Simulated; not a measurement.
# Simulated STM of Ir(110)-(1x3)-Au surface alloy, part 2 of 3

Aim: Tersoff-Hamann images and vacuum spectra of Ir(110)-(1x3)-Au surface alloy.

Plane-wave DFT, PBE, built-in PAW (the session's first sound run).

So far, work function, upper face (eV): step 2 (relaxation) 5.03.

## (3) Band densities for the images

This step: plane-wave DFT, PBE, built-in PAW; Tersoff-Hamann images.

In the Tersoff-Hamann model the current follows the density of the states between the Fermi level and the bias, at the tip's place. That density is a faint tail, so the mesh is dense, empty bands are added and converged tightly, and narrow windows give the spectrum.

input.yaml

```yaml
crystal:
  lattice:
    - [11.52, 0.0, 0.0]
    - [0.0, 2.7152900398, 0.0]
    - [0.0, 0.0, 22.7305800795]
  atoms:
    - { symbol: Ir, position: [1.7e-09, 0.0, 0.3739455821] }
    - { symbol: Ir, position: [0.3333333317, 0.0, 0.3739455821] }
    - { symbol: Ir, position: [0.6666666667, 0.0, 0.3739455821] }
    - { symbol: Ir, position: [0.1666666667, 0.5, 0.4336732712] }
    - { symbol: Ir, position: [0.5000000017, 0.5, 0.4336732712] }
    - { symbol: Ir, position: [0.8333333317, 0.5, 0.4336732712] }
    - { symbol: Ir, position: [-0.0003728879, 0.0, 0.4910731268] }
    - { symbol: Ir, position: [0.3337062212, 0.0, 0.4910731268] }
    - { symbol: Ir, position: [0.6666666667, 0.0, 0.4906993618] }
    - { symbol: Ir, position: [0.1666666667, 0.5, 0.558091684] }
    - { symbol: Ir, position: [0.498548959, 0.5, 0.5544623305] }
    - { symbol: Ir, position: [0.8347843743, 0.5, 0.5544623305] }
    - { symbol: Ir, position: [-0.0011689989, 0.0, 0.6076090849] }
    - { symbol: Ir, position: [0.3345023322, 0.0, 0.6076090849] }
    - { symbol: Au, position: [0.6666666667, 0.0, 0.6212865487] }
kpoints:
  mp_grid: { grid: [6, 22, 1] }
hamiltonian:
  xc: pbe
scf:
  occupations: { method: fermi_dirac, width: 0.05 }
  convergence: { dr2_threshold: 1.0e-09 }
  n_extra_bands: 30
efield:
  axis: 3
  dipole_correction: true
  ramp_position: 0.97
  ramp_width: 0.06
output:
  band_densities:
    - { e_range: [-0.1, 0] }
    - { e_range: [-0.5, 0] }
    - { e_range: [-1.0, 0] }
    - { e_range: [0, 0.1] }
    - { e_range: [0, 0.5] }
    - { e_range: [0, 1.0] }
    - { e_range: [-2.0, -1.8] }
    - { e_range: [-1.8, -1.6] }
    - { e_range: [-1.6, -1.4] }
    - { e_range: [-1.4, -1.2] }
    - { e_range: [-1.2, -1.0] }
    - { e_range: [-1.0, -0.8] }
    - { e_range: [-0.8, -0.6] }
    - { e_range: [-0.6, -0.4] }
    - { e_range: [-0.4, -0.2] }
    - { e_range: [-0.2, 0.0] }
    - { e_range: [0.0, 0.2] }
    - { e_range: [0.2, 0.4] }
    - { e_range: [0.4, 0.6] }
    - { e_range: [0.6, 0.8] }
    - { e_range: [0.8, 1.0] }
    - { e_range: [1.0, 1.2] }
    - { e_range: [1.2, 1.4] }
    - { e_range: [1.4, 1.6] }
    - { e_range: [1.6, 1.8] }
    - { e_range: [1.8, 2.0] }
  band_residual_tolerance: 0.0001
  dos: { projected: true, e_range: [-5, 4] }
  write_potential: true
  write_density: true
  volumetric_format: npy
```

Started as:

```sh
$ dft run input.yaml --threads 4 --pin off --max-ram 6144MiB --backend cpu --events-out ev --progress --plain --runs-dir out
```

Numbers of over 12 decimals in the logs are rounded to 6 here.

Log:

```text
[...]
Crystal: 15 atoms, lattice volume = 711.016 Å³
Basis set: ecut = 420 eV, 13977 PW (Γ)
Bands: 159, of which v1, the nominal top of the filled ones, is band 129 counted from 1 (128 counted from 0)
Symmetry: 4 space group operations
[...]
k-points: 48 of 132
[...]
SCF iter   1: F=—  HF=-180232.617113 eV  |F-HF|=—  |Δ(HF+E_count)|=         —  Δρ=7.15e-3  dr2=7.43e-1  ethr=1.77e-3  p=-0.012 e·Å  D=-2.99e-3 V/Å  ΔV_dip=0.07 eV  dr2_dipole=5.76e-2  V_vac-E_F(+/−)=4.85/4.78 eV  ⟨swp⟩=7.9  Hψ=32188  notcnv=0  defer=333
[...]
SCF iter  12: F=-180232.589067 eV  HF=-180232.589067 eV  |F-HF|=5.82e-10  |Δ(HF+E_count)|=   9.08e-9  Δρ=1.91e-7  dr2=5.40e-10  ethr=1.00e-12  p=-0.022 e·Å  D=-5.63e-3 V/Å  ΔV_dip=0.13 eV  dr2_dipole=1.08e-14  V_vac-E_F(+/−)=5.02/4.89 eV  ⟨swp⟩=23.6  Hψ=30897  notcnv=0
the search or the solves at the SCF's close seem to have found levels that the self-consistency loop had missed (the run counts 1). By its estimate they hold under 1e-12 electrons; where the run keeps them, the occupations were computed again with them
SCF 1 converged in 12 iterations: F = -180232.589067 eV  dr2 = 5.40e-10
[...]
NSCF: frozen V_eff on 21 k-points
efield: sawtooth ramp at fractional position 0.9700 (kept from the solve that this one continues, or follows in the run), width 0.0600; the density the first Hamiltonian is built on has a dipole p = -0.022 e·Å; the dipole correction subtracts the counter field D = -5.63e-3 V/Å, which shifts the + side's vacuum level by +0.13 eV against the − side's; the planar-averaged density in the ramp window peaks in size at 4.0e-6 e/Å³
WARN: The input density's exchange-correlation potential varies sharply where the density is thin. Do not read a vacuum level from v_tot or v_xc, or from such a field of the output density. On a cell that repeats whose density bears no net charge and no dipole along the vacuum's axis use v_es (v_loc + v_h of the components); under efield.dipole_correction with no amplitude use v_es + v_field, which holds any external [...]
SCF converged after 12 iterations
Free energy (F): -180232.589067 eV
[...]
Internal energy: -180232.401354 eV  (E = F + TS)
E sigma→0 (E₀):  -180232.495210 eV
Entropy (-TS):   -0.187712 eV (-12.514 meV/atom)
Fermi energy:    4.178528 eV
Dipole field:    D = -0.005631 V/Å  (p = -0.022127 e·Å, saw-weighted, corrected)
Work function:   Φ+ = 5.0168 eV   Φ− = 4.8888 eV
[...]
--- Band table (eV; the first three rows and the last of 48) ---
  k-point 0: bands = [... 125 lower, 3.7473, 3.7505, 3.7528, 3.9820, 4.1691, 4.2252, 4.2840, 4.2844, ... 26 higher]
  k-point 1: bands = [... 125 lower, 3.5710, 3.6572, 3.9194, 3.9953, 4.0410, 4.1312, 4.2249, 4.2386, ... 26 higher]
  k-point 2: bands = [... 125 lower, 3.5790, 3.6144, 3.8063, 3.9442, 3.9700, 4.1035, 4.1558, 4.1759, ... 26 higher]
  k-point 47: bands = [... 125 lower, 4.9611, 4.9785, 5.1151, 5.1832, 5.2189, 5.2329, 5.2779, 5.2831, ... 26 higher]
--- Band densities, each state counted as filled ---
  window                                       electrons  max residual (eV)  cut levels
  e_range: [-0.1, 0]                            2.378788             3.8e-6           0
  e_range: [-0.5, 0]                           10.106061             3.8e-6           0
  e_range: [-1, 0]                             19.287879             3.8e-6           0
  e_range: [0, 0.1]                             2.227273             1.4e-5           0
  e_range: [0, 0.5]                            10.181818             3.6e-5           0
  e_range: [0, 1]                              20.030303             3.6e-5           0
  e_range: [-2, -1.8]                           3.439394             1.7e-6           0
  e_range: [-1.8, -1.6]                         3.818182             1.7e-6           0
  e_range: [-1.6, -1.4]                         3.621212             2.0e-6           0
  e_range: [-1.4, -1.2]                         4.348485             2.3e-6           0
  e_range: [-1.2, -1]                           3.803030             1.8e-6           0
  e_range: [-1, -0.8]                           3.454545             2.1e-6           0
  e_range: [-0.8, -0.6]                         4.090909             2.1e-6           0
  e_range: [-0.6, -0.4]                         3.106061             2.3e-6           0
  e_range: [-0.4, -0.2]                         4.212121             2.3e-6           0
  e_range: [-0.2, 0]                            4.424242             3.8e-6           0
  e_range: [0, 0.2]                             4.318182             2.2e-5           0
  e_range: [0.2, 0.4]                           4.151515             3.6e-5           0
  e_range: [0.4, 0.6]                           3.787879             3.4e-5           0
  e_range: [0.6, 0.8]                           4.166667             3.4e-5           0
  e_range: [0.8, 1]                             3.606061             3.1e-5           0
  e_range: [1, 1.2]                             3.287879             2.1e-5           0
  e_range: [1.2, 1.4]                           1.818182             2.2e-5           0
  e_range: [1.4, 1.6]                           0.909091             2.0e-5           0
  e_range: [1.6, 1.8]                           0.909091             2.0e-5           0
  e_range: [1.8, 2]                             0.939394             2.5e-5           0
```

Wall time 6.6 min (4 threads of Arm Neoverse V1, shared host); peak memory 4.8 GiB.

In the SCF lines HF is the Harris–Foulkes energy and dr2 the Hartree energy of the density residual, in eV; the loop may stop once dr2 is under the threshold and the program's other checks hold. Hψ counts applications of the Hamiltonian.

Numbers from this step:

| Item | Value |
| --- | --- |
| energy at zero smearing | -180232.4952 eV |
| work function, upper face | 5.017 eV |
| work function, lower face | 4.889 eV |
| dipole along the normal | -0.02213 e·Å |
| decay constant at -0.1 V | 1.193 Å⁻¹ |
| decay constant at -0.5 V | 1.242 Å⁻¹ |
| decay constant at -1 V | 1.267 Å⁻¹ |
| decay constant at +0.1 V | 1.150 Å⁻¹ |
| decay constant at +0.5 V | 1.154 Å⁻¹ |
| decay constant at +1 V | 1.163 Å⁻¹ |
| step between the vacuum levels | 0.1280 eV |

Tip height over the top atom over a1 and a2. Constant current at the density 1.691e-04 e/Å^3, sample bias +0.5 V.

Values in Å, 12 rows by 16 columns, each cell a mean:
```
3.20 3.10 2.93 2.95 3.12 3.20 3.14 2.92 2.75 2.85 2.97 2.94 2.80 2.78 3.00 3.17
3.19 3.09 2.93 2.94 3.11 3.20 3.13 2.91 2.74 2.84 2.96 2.93 2.79 2.77 3.00 3.17
3.19 3.08 2.92 2.93 3.10 3.19 3.12 2.90 2.73 2.82 2.94 2.92 2.77 2.76 2.99 3.16
3.18 3.07 2.90 2.92 3.09 3.18 3.11 2.89 2.71 2.81 2.93 2.90 2.76 2.75 2.97 3.15
3.17 3.06 2.89 2.91 3.09 3.17 3.10 2.88 2.70 2.79 2.91 2.88 2.74 2.73 2.96 3.14
3.17 3.06 2.89 2.91 3.08 3.17 3.10 2.87 2.70 2.79 2.91 2.88 2.74 2.73 2.96 3.14
3.17 3.06 2.89 2.91 3.08 3.17 3.10 2.87 2.70 2.79 2.91 2.88 2.74 2.73 2.96 3.14
3.17 3.07 2.90 2.92 3.09 3.17 3.11 2.88 2.71 2.80 2.92 2.89 2.75 2.74 2.97 3.15
3.18 3.08 2.91 2.93 3.10 3.18 3.12 2.89 2.72 2.82 2.94 2.91 2.76 2.75 2.98 3.15
3.19 3.09 2.92 2.94 3.11 3.19 3.13 2.91 2.74 2.83 2.95 2.92 2.78 2.77 2.99 3.16
3.20 3.09 2.93 2.95 3.12 3.20 3.13 2.92 2.75 2.84 2.96 2.94 2.79 2.78 3.00 3.17
3.20 3.10 2.93 2.95 3.12 3.20 3.14 2.92 2.75 2.85 2.97 2.94 2.80 2.78 3.01 3.18
```
Columns: a1 from 0 to 0.975; rows upwards: a2 from 0 to 0.95.

Tip height over the top atom over a1 and a2. Constant current at the density 2.726e-06 e/Å^3, sample bias +1 V.

Ten even steps from '_' (4.90 Å) to '@' (5.09 Å):
```
@@@@%%**++++**%%@@@@@@##==::____..::::..____..--++%%@@
@@@@%%**++++**%%@@@@@@##==::____..::::..____..--++%%@@
@@@@%%**++++**%%@@@@@@##==::____..::::..____..--++%%@@
@@@@%%**++++**%%@@@@@@##==::____....::..____..--++%%@@
@@@@%%**++++**%%@@@@%%##==..____....::..______::++##@@
@@@@##**++++**%%@@@@%%**==..____....::..______::++##@@
@@@@##**++++**%%@@@@%%**==..____....::..______::++##@@
@@@@##**==++**##@@@@%%**==..______......______::++##@@
@@@@##**==++**##@@@@%%**==..______......______::++##@@
@@@@##**====**##@@@@%%**==..______......______::++##@@
@@@@##**==++**##@@@@%%**==..______......______::++##@@
@@@@##**==++**##@@@@%%**==..______......______::++##@@
@@@@##**++++**%%@@@@%%**==..____....::..______::++##@@
@@@@##**++++**%%@@@@%%**==..____....::..______::++##@@
@@@@%%**++++**%%@@@@%%##==..____....::..______::++##@@
@@@@%%**++++**%%@@@@@@##==::____....::..____..--++%%@@
@@@@%%**++++**%%@@@@@@##==::____..::::..____..--++%%@@
@@@@%%**++++**%%@@@@@@##==::____..::::..____..--++%%@@
@@@@%%**++++**%%@@@@@@##==::____..::::..____..--++%%@@
@@@@%%**++++**%%@@@@@@##==::____..::::..____..--++%%@@
```
Columns: a1 from 0 to 0.975; rows upwards: a2 from 0 to 0.95.

Tip height over the top atom over a1 and a2. Constant current at the density 2.167e-05 e/Å^3, sample bias -0.1 V.

Ten even steps from '0' (2.69 Å) to '9' (3.28 Å):
```
554211245555433689997533455
553211245555433689997533455
553211245555323689997433455
543211235555323589987423455
543200234554323579987422455
543100234554323579986422455
543100134554323578986422355
543100134554322578986422355
543100134554312578986422345
543100134554312578986422345
543100134554312578986422345
543100134554322578986422355
543100134554323578986422355
543100234554323579986422455
543200234554323579987422455
543211235555323589987423455
553211245555323689997433455
553211245555433689997533455
554211245555433689997533455
554211245555433689997533455
```
Columns: a1 from 0 to 0.975; rows upwards: a2 from 0 to 0.95.

Tip height over the top atom over a1 and a2. Constant current at the density 5.996e-07 e/Å^3, sample bias -0.5 V.

Values in Å, 12 rows by 16 columns, each cell a mean:
```
5.01 4.95 4.88 4.89 4.96 5.01 5.00 4.97 4.99 5.07 5.12 5.11 5.04 4.97 4.98 5.01
5.01 4.95 4.88 4.88 4.96 5.01 5.00 4.97 4.99 5.07 5.12 5.11 5.04 4.97 4.98 5.01
5.00 4.95 4.87 4.88 4.96 5.01 5.00 4.97 4.99 5.06 5.12 5.11 5.04 4.97 4.97 5.01
5.00 4.95 4.87 4.88 4.96 5.01 5.00 4.96 4.98 5.06 5.12 5.11 5.04 4.97 4.97 5.01
5.00 4.94 4.87 4.88 4.96 5.01 5.00 4.96 4.98 5.06 5.12 5.11 5.04 4.97 4.97 5.01
5.00 4.94 4.87 4.88 4.96 5.01 5.00 4.96 4.98 5.06 5.12 5.10 5.04 4.97 4.97 5.01
5.00 4.94 4.87 4.88 4.96 5.01 5.00 4.96 4.98 5.06 5.12 5.10 5.04 4.97 4.97 5.01
5.00 4.94 4.87 4.88 4.96 5.01 5.00 4.96 4.98 5.06 5.12 5.11 5.04 4.97 4.97 5.01
5.00 4.95 4.87 4.88 4.96 5.01 5.00 4.96 4.99 5.06 5.12 5.11 5.04 4.97 4.97 5.01
5.01 4.95 4.88 4.88 4.96 5.01 5.00 4.97 4.99 5.07 5.12 5.11 5.04 4.97 4.97 5.01
5.01 4.95 4.88 4.88 4.96 5.01 5.00 4.97 4.99 5.07 5.12 5.11 5.04 4.97 4.98 5.01
5.01 4.95 4.88 4.89 4.96 5.01 5.00 4.97 4.99 5.07 5.12 5.11 5.04 4.97 4.98 5.01
```
Columns: a1 from 0 to 0.975; rows upwards: a2 from 0 to 0.95.

Density over a1 and a2. Constant height 5 Å over the top atom, sample bias -1 V.

Ten even steps from '0' (0.67 × 1e-6 e/Å³) to '9' (1.28 × 1e-6 e/Å³):
```
432100123443223579986422234
432100123443223579986422234
432100123443223579986422234
432100123443223579986422234
432100123433223579986422234
432000123433223579986422234
432000123432223579986421234
432000123432223579986421234
432000123432223579986421234
432000123432223579986421234
432000123432223579986421234
432000123432223579986421234
432000123432223579986421234
432000123433223579986422234
432100123433223579986422234
432100123443223579986422234
432100123443223579986422234
432100123443223579986422234
432100123443223579986422234
432100123443223579986422234
```
Columns: a1 from 0 to 0.975; rows upwards: a2 from 0 to 0.95.

Table of local density of states 4 A over the top atom by energy, zero at the Fermi level; values in e/(Å³ eV):

| energy (eV) | mean over the cell | over Au (atom 15) | over Ir (atom 13) |
| --- | --- | --- | --- |
| -1.90 | 2.2e-6 | 2.4e-6 | 2.5e-6 |
| -1.70 | 3.5e-6 | 3.7e-6 | 4.4e-6 |
| -1.50 | 5.9e-6 | 1.3e-5 | 4.3e-6 |
| -1.30 | 1.5e-5 | 2.8e-5 | 1.2e-5 |
| -1.10 | 1.1e-5 | 2.2e-5 | 7.9e-6 |
| -0.90 | 9.5e-6 | 1.8e-5 | 8.6e-6 |
| -0.70 | 8.6e-6 | 1.2e-5 | 1.1e-5 |
| -0.50 | 7.2e-6 | 1.2e-5 | 8.3e-6 |
| -0.30 | 1.6e-5 | 1.9e-5 | 2.0e-5 |
| -0.10 | 1.7e-5 | 3.0e-5 | 1.6e-5 |
| -0.05 | 2.0e-5 | 3.5e-5 | 2.0e-5 |
| 0.05 | 4.6e-5 | 3.4e-5 | 6.4e-5 |
| 0.10 | 3.9e-5 | 2.6e-5 | 5.7e-5 |
| 0.30 | 3.4e-5 | 2.7e-5 | 5.0e-5 |
| 0.50 | 2.8e-5 | 3.2e-5 | 3.9e-5 |
| 0.70 | 2.5e-5 | 2.3e-5 | 3.4e-5 |
| 0.90 | 1.7e-5 | 2.7e-5 | 1.8e-5 |
| 1.10 | 9.8e-6 | 2.2e-5 | 8.3e-6 |
| 1.30 | 1.6e-5 | 3.8e-5 | 1.2e-5 |
| 1.50 | 7.8e-6 | 2.3e-5 | 4.0e-6 |
| 1.70 | 2.2e-5 | 5.1e-5 | 1.5e-5 |
| 1.90 | 9.7e-5 | 3.3e-4 | 1.2e-5 |

States from -0.1 to 0 eV. Planar mean of the window's density against height over the top atom:

```csv
height over the top atom (Å),planar mean of the window's density (e/Å³)
1.50,6.8e-4
1.75,3.9e-4
2.00,2.2e-4
2.25,1.2e-4
2.50,6.9e-5
2.75,3.9e-5
3.00,2.2e-5
3.25,1.2e-5
3.50,6.7e-6
3.75,3.7e-6
4.00,2.0e-6
4.25,1.1e-6
4.50,6.1e-7
4.75,3.4e-7
5.00,1.8e-7
5.25,1.0e-7
5.50,5.5e-8
5.75,3.0e-8
6.00,1.7e-8
6.25,9.3e-9
6.50,5.2e-9
6.75,2.9e-9
7.00,1.7e-9
```

Projected DOS per atom over height of the atomic layer and energy from the Fermi level. Layers: Ir3 Ir3 Ir3 Ir3 Ir2Au from below.

Ten even steps from '0' (0.16 states/eV) to '9' (2.05 states/eV), each cell a mean:
```
00000
00000
00000
00000
01010
00000
12221
56653
75645
96566
75365
74354
84465
74456
83336
63347
86579
86758
76659
45447
56469
57468
```
Columns: height of the atomic layer (Å) from 8.5 to 13.9 (not evenly spaced); rows upwards: energy from the Fermi level (eV) from -4.97 to 3.92.

Band density in the ca plane at fractional y = 0.000, with atoms of Ir and Au within 0.2 Å of it.

Ten steps, logarithmic in the rise over the least value, from '0' (0.00 Å⁻³) to '9' (0.11 Å⁻³), each cell a mean:
```
00124688974136776414898974210000000000000000
00124676652024554203666864210000000000000000
00012343211111222111123443100000000000000000
00011221112221111122211211000000000000000000
00122332112211111111111110000000000000000000
01234565431113653110012222100000000000000000
01346888874135985430144443210000000000000000
12357999996379889751366655310000000000000000
12357899995267887741255554310000000000000000
01245777762124874320023433210000000000000000
01123444211112432111111111100000000000000000
00112221112221111112211110000000000000000000
00011222112221111122112322100000000000000000
00013454321112333211335653210000000000000000
00124687873135665314887974210000000000000000
00124688873146776414898864210000000000000000
00124788974136765315998864210000000000000000
00124676652024554313665763200000000000000000
00012332211111222221122332100000000000000000
00001111122211011122211111000000000000000000
00011221112211111122111221100000000000000000
00123454321012343211333543100000000000000000
00124687873135665314887864210000000000000000
00124678873146766314898863210000000000000000
```
Columns run along c (16.0 Å, from fractional 0.26 to 0.97 of the cell), rows up along a (11.5 Å). Atoms in or near the plane, at fractional coordinates: Ir at (0.37, 0.00), Ir at (0.37, 0.33), Ir at (0.37, 0.67), Ir at (0.49, 0.00), Ir at (0.49, 0.33), Ir at (0.49, 0.67), Ir at (0.61, 0.00), Ir at (0.61, 0.33), Au at (0.62, 0.67).

Band density in the ca plane at fractional y = 0.000, with atoms of Ir and Au within 0.2 Å of it.

Values in Å⁻³, 13 rows by 16 columns, each cell a mean:
```
0.00 0.03 0.17 0.12 0.02 0.10 0.02 0.16 0.17 0.02 0.00 0.00 0.00 0.00 0.00 0.00
0.00 0.01 0.02 0.01 0.01 0.01 0.01 0.01 0.02 0.01 0.00 0.00 0.00 0.00 0.00 0.00
0.00 0.01 0.02 0.01 0.01 0.01 0.01 0.01 0.01 0.00 0.00 0.00 0.00 0.00 0.00 0.00
0.00 0.05 0.19 0.13 0.03 0.11 0.03 0.02 0.05 0.02 0.00 0.00 0.00 0.00 0.00 0.00
0.00 0.06 0.25 0.19 0.07 0.16 0.06 0.03 0.08 0.03 0.00 0.00 0.00 0.00 0.00 0.00
0.00 0.02 0.06 0.02 0.01 0.04 0.01 0.01 0.01 0.01 0.00 0.00 0.00 0.00 0.00 0.00
0.00 0.01 0.01 0.01 0.01 0.00 0.01 0.01 0.01 0.00 0.00 0.00 0.00 0.00 0.00 0.00
0.00 0.02 0.09 0.05 0.01 0.05 0.01 0.06 0.10 0.02 0.00 0.00 0.00 0.00 0.00 0.00
0.00 0.03 0.20 0.14 0.03 0.12 0.02 0.21 0.20 0.02 0.00 0.00 0.00 0.00 0.00 0.00
0.00 0.02 0.11 0.06 0.02 0.07 0.01 0.09 0.10 0.02 0.00 0.00 0.00 0.00 0.00 0.00
0.00 0.01 0.01 0.01 0.01 0.00 0.01 0.01 0.01 0.00 0.00 0.00 0.00 0.00 0.00 0.00
0.00 0.01 0.04 0.01 0.01 0.02 0.01 0.02 0.03 0.01 0.00 0.00 0.00 0.00 0.00 0.00
0.00 0.03 0.19 0.12 0.03 0.11 0.02 0.18 0.18 0.02 0.00 0.00 0.00 0.00 0.00 0.00
```
Columns run along c (16.0 Å, from fractional 0.26 to 0.97 of the cell), rows up along a (11.5 Å). Atoms in or near the plane, at fractional coordinates: Ir at (0.37, 0.00), Ir at (0.37, 0.33), Ir at (0.37, 0.67), Ir at (0.49, 0.00), Ir at (0.49, 0.33), Ir at (0.49, 0.67), Ir at (0.61, 0.00), Ir at (0.61, 0.33), Au at (0.62, 0.67).

(Continued in part 3 of 3.)

[Logs are printed without paths, hosts, clocks, repeated set-up lines and the standing remarks that a program may print on its own settings, such as how far it seeks lower states.]

[Hosts, paths, dates, database ids (printed as entryN), source tags and the programs' standing remarks are cut or masked in the printed files.]
